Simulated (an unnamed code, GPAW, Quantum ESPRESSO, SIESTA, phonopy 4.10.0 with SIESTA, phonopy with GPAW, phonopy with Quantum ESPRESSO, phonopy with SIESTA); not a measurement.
# BaPbSe3 (Pm-3m): modes at Γ in several programs, part 3 of 3

Aim: the zone-centre modes of BaPbSe3 (Pm-3m) from the forces on displaced atoms, in more than one program.

Quantum ESPRESSO 7.5; DFT LDA, scalar-relativistic, plane waves, JTH PAW pseudopotentials (first level; the others are named where they enter).

So far, highest optical zone-centre mode (no LO-TO term) (cm⁻¹): step 5 (from forces to phonons, Quantum ESPRESSO LDA (own cell)) 211; step 8 (from forces to phonons, GPAW LDA (own cell)) 210.

The structure was built from a prototype and need not be the compound's stable phase.

## 12. Force constants by phonopy, SIESTA LDA DZP (own cell)

Level of this step: DFT LDA, numerical atomic orbitals (DZP), PseudoDojo norm-conserving pseudopotentials converted to PSML (phonopy 4.10.0 with SIESTA).

Contents of phonons.py:

```python
import numpy as np
import phonopy

ph = phonopy.load('phonopy_disp.yaml', produce_fc=False, is_nac=False)
f = np.load('forces.npy')
ph.forces = f - f.mean(axis=1, keepdims=True)
ph.produce_force_constants()
ph.symmetrize_force_constants()
ph.run_qpoints([[0, 0, 0]])
print('THz', np.round(ph.qpoints.frequencies[0], 3))
ph.set_irreps([0, 0, 0], degeneracy_tolerance=0.05)
ph.show_irreps()
```

Run with:

```console
$ python phonons.py
```

What it wrote:

```text
THz [-1.46  -1.46  -1.46  -1.258 -1.258 -1.258 -0.    -0.     0.     0.521
  0.521  0.521  6.592  6.592  6.592]

-------------------------------
  Irreducible representations
-------------------------------
q-point: [0. 0. 0.]
Point group: m-3m
Point group at q-point: m-3m

Original rotation matrices:

     1         2         3         4         5         6
 --------  --------  --------  --------  --------  --------
  1  0  0  -1  0  0   0 -1  0   0  1  0  -1  0  0   1  0  0
  0  1  0   0 -1  0   1  0  0  -1  0  0   0 -1  0   0  1  0
  0  0  1   0  0 -1   0  0  1   0  0 -1   0  0  1   0  0 -1

     7         8         9        10        11        12
 --------  --------  --------  --------  --------  --------
[...]
13        14        15        16        17        18
 --------  --------  --------  --------  --------  --------
[...]
37        38        39        40        41        42
[...]
43        44        45        46        47        48
[...]
Transformation matrix:

 1.000  0.000  0.000
 0.000  1.000  0.000
[...]
C2        sgd       C3        S6        C4        S4
[...]
C3        S6        C2        sgd       C3        S6
[...]
C4        S4        C3        S6        C4        S4
[...]
C3        S6        C2        sgd       C3        S6
 --------  --------  --------  --------  --------  --------
[...]
C2        sgd       C3        S6        C4        S4
 --------  --------  --------  --------  --------  --------
[...]
0  0 -1   0  0  1   0  0 -1   0  0  1   0  0 -1   0  0  1
  0 -1  0   0  1  0  -1  0  0   1  0  0   0  1  0   0 -1  0

Character table:

  1 (  -1.460): T1u
    ( 3,   0.0) ( 3, 180.0) ( 1,   0.0) ( 1, 180.0) ( 1, 180.0) ( 1,   0.0)
    ( 1,   0.0) ( 1, 180.0) ( 1, 180.0) ( 1,   0.0) ( 1, 180.0) ( 1,   0.0)
    ( 1, 180.0) ( 1,   0.0) ( 1, 180.0) ( 1,   0.0) ( 0,   0.0) ( 0,   0.0)
[...]
4 (  -1.258): T2u
[...]
7 (  -0.000): T1u
[...]
10 (   0.521): T1u
[...]
13 (   6.592): T1u
[...]
( 0,   0.0) ( 0,   0.0) ( 1, 180.0) ( 1,   0.0) ( 0,   0.0) ( 0,   0.0)
    ( 1, 180.0) ( 1,   0.0) ( 0,   0.0) ( 0,   0.0) ( 1,   0.0) ( 1, 180.0)
```

Worked out from the results:

```
highest optical zone-centre mode (no LO-TO term) : 219.9 cm⁻¹
lowest optical zone-centre mode                  : -48.71 cm⁻¹
```

No LO-TO term; unit eigenvectors of the mass-weighted matrix. Modes at Γ, with each element's share of the kinetic energy (negative means imaginary):

| mode | frequency (cm⁻¹) | symmetry | Ba % | Pb % | Se % |
| --- | --- | --- | --- | --- | --- |
| 1 | -48.7 | T1u | 1 | 30 | 69 |
| 2 | -48.7 | T1u | 1 | 30 | 69 |
| 3 | -48.7 | T1u | 1 | 30 | 69 |
| 4 | -42.0 | T2u | 0 | 0 | 100 |
| 5 | -42.0 | T2u | 0 | 0 | 100 |
| 6 | -42.0 | T2u | 0 | 0 | 100 |
| 7 | 0.0 | T1u | 24 | 36 | 41 |
| 8 | 0.0 | T1u | 24 | 36 | 41 |
| 9 | 0.0 | T1u | 24 | 36 | 41 |
| 10 | 17.4 | T1u | 75 | 16 | 9 |
| 11 | 17.4 | T1u | 75 | 16 | 9 |
| 12 | 17.4 | T1u | 75 | 16 | 9 |
| 13 | 219.9 | T1u | 0 | 18 | 82 |
| 14 | 219.9 | T1u | 0 | 18 | 82 |
| 15 | 219.9 | T1u | 0 | 18 | 82 |

Displacements in mode 3 (-48.7 cm⁻¹), the largest set to 1:
```
Ba1  0.00 -0.12  0.08
Pb2  0.00 -0.59  0.38
Se3  0.00  1.00  0.16
Se4  0.00 -0.25 -0.64
Se5  0.00  1.00 -0.64
```

Displacements in mode 4 (-42.0 cm⁻¹), the largest set to 1:
```
Ba1  0.00  0.00  0.00
Pb2  0.00  0.00  0.00
Se3 -0.03 -1.00  0.00
Se4  0.03  0.00 -0.04
Se5  0.00  1.00  0.04
```

The highest optical mode goes from 211 cm⁻¹ in the first level to 220 cm⁻¹, in a cell 2.8 % larger.

## 13. Side by side: Quantum ESPRESSO LDA JTH PAW 40 (own cell) and SIESTA LDA DZP (own cell)

Worked out from the results:

```
root-mean-square difference : 8.02 cm⁻¹
largest difference          : 10.84 cm⁻¹
```

Optical modes, paired by symmetry label. Frequencies side by side, by row:

```csv
q (reciprocal lattice),mode,Quantum ESPRESSO LDA JTH PAW 40 (own cell) (cm⁻¹),SIESTA LDA DZP (own cell) (cm⁻¹)
0 0 0,1,-59.55,-48.71
0 0 0,2,-59.55,-48.71
0 0 0,3,-59.55,-48.71
0 0 0,4,-47.56,-41.97
0 0 0,5,-47.56,-41.97
0 0 0,6,-47.56,-41.97
0 0 0,10,12.06,17.38
0 0 0,11,12.06,17.38
0 0 0,12,12.06,17.38
0 0 0,13,210.9,219.9
0 0 0,14,210.9,219.9
0 0 0,15,210.9,219.9
```

The largest difference on the solved modes is 10.8 cm⁻¹, 5.1 % of the first level's highest frequency, on a mode that goes from 60i to 49i cm⁻¹.

## 14. The ladder

Results are set side by side.

Optical modes at the zone centre, no LO-TO term. Levels:

```
                                     level  volume (Å³/atom)  highest (cm⁻¹)  median (cm⁻¹)  lowest optical (cm⁻¹)  imaginary modes
Quantum ESPRESSO LDA JTH PAW 40 (own cell)             30.59           210.9          -17.8                  -59.5                6
                   GPAW LDA 500 (own cell)             30.49           210.4          -16.6                  -58.8                6
                 SIESTA LDA DZP (own cell)             31.44           219.9          -12.3                  -48.7                6
```

The highest mode spans 210.4 to 219.9 cm⁻¹ over the rows.

## 15. What came out

* space group after relaxation: Pm-3m
* highest and lowest optical mode, Quantum ESPRESSO LDA JTH PAW 40 (own cell): 211 and -60 cm⁻¹
* highest and lowest optical mode, GPAW LDA 500 (own cell): 210 and -59 cm⁻¹
* highest and lowest optical mode, SIESTA LDA DZP (own cell): 220 and -49 cm⁻¹
* highest optical zone-centre mode (no LO-TO term) (first level): 210.9 cm⁻¹

What this shows: With Quantum ESPRESSO LDA the optical modes of BaPbSe3 at the zone centre run from 60i to 211 cm⁻¹, so the structure is a saddle point at this level. Each in its own relaxed cell, GPAW LDA 500 misses Quantum ESPRESSO LDA JTH PAW 40 by 0.53 %, and SIESTA LDA DZP, the farthest, misses it by 3.8 % of its highest frequency (root mean square). GPAW LDA 500 (own cell) and SIESTA LDA DZP (own cell) stand 3.6 % apart by the same measure. Imaginary modes count as negative numbers here; near zero a small change of the force constants moves a frequency far, so these shares overstate differences in soft modes and another measure could rank the levels otherwise. Where modes are paired by rank, a crossing of modes can hide larger changes than these shares show. Every level has imaginary modes at the zone centre, so this structure is a saddle point. These are harmonic frequencies at zero temperature: anharmonic shifts and linewidths and thermal expansion are left out. Spin-orbit coupling is left out, which can matter for the heavy elements here. The functional closes or nearly closes the gap here, so the crystal was run with smearing as for a metal, whatever it is in nature. The unnamed code's run uses PAW files made for PBE under another functional. The structure is a hypothetical one, built on a prototype. The electrons are smeared by 0.1 eV in the forces, which acts like an electron temperature; in a metal or semimetal, modes can move by several per cent with it and with the k mesh.

Wall times in the study that this comes from, which may hold more runs than are used here (LDA, BaPbSe3, 5 atoms), on shared hosts:

| program | run | k-mesh | cutoff | basis | supercell | hardware | wall time |
| --- | --- | --- | --- | --- | --- | --- | --- |
| unnamed code | SCF | 4×4×4 | 420 eV | – | – | 4 threads of Arm Neoverse V1 | 1.8 s |

[Host names and launcher messages were left out of these logs when they were recorded.]

[Logs are printed without paths, hosts, clocks, repeated set-up lines and the standing remarks that a program may print on its own settings, such as how far it seeks lower states.]

[Hosts, paths, dates, database ids (printed as entryN), source tags and the programs' standing remarks are cut or masked in the printed files.]
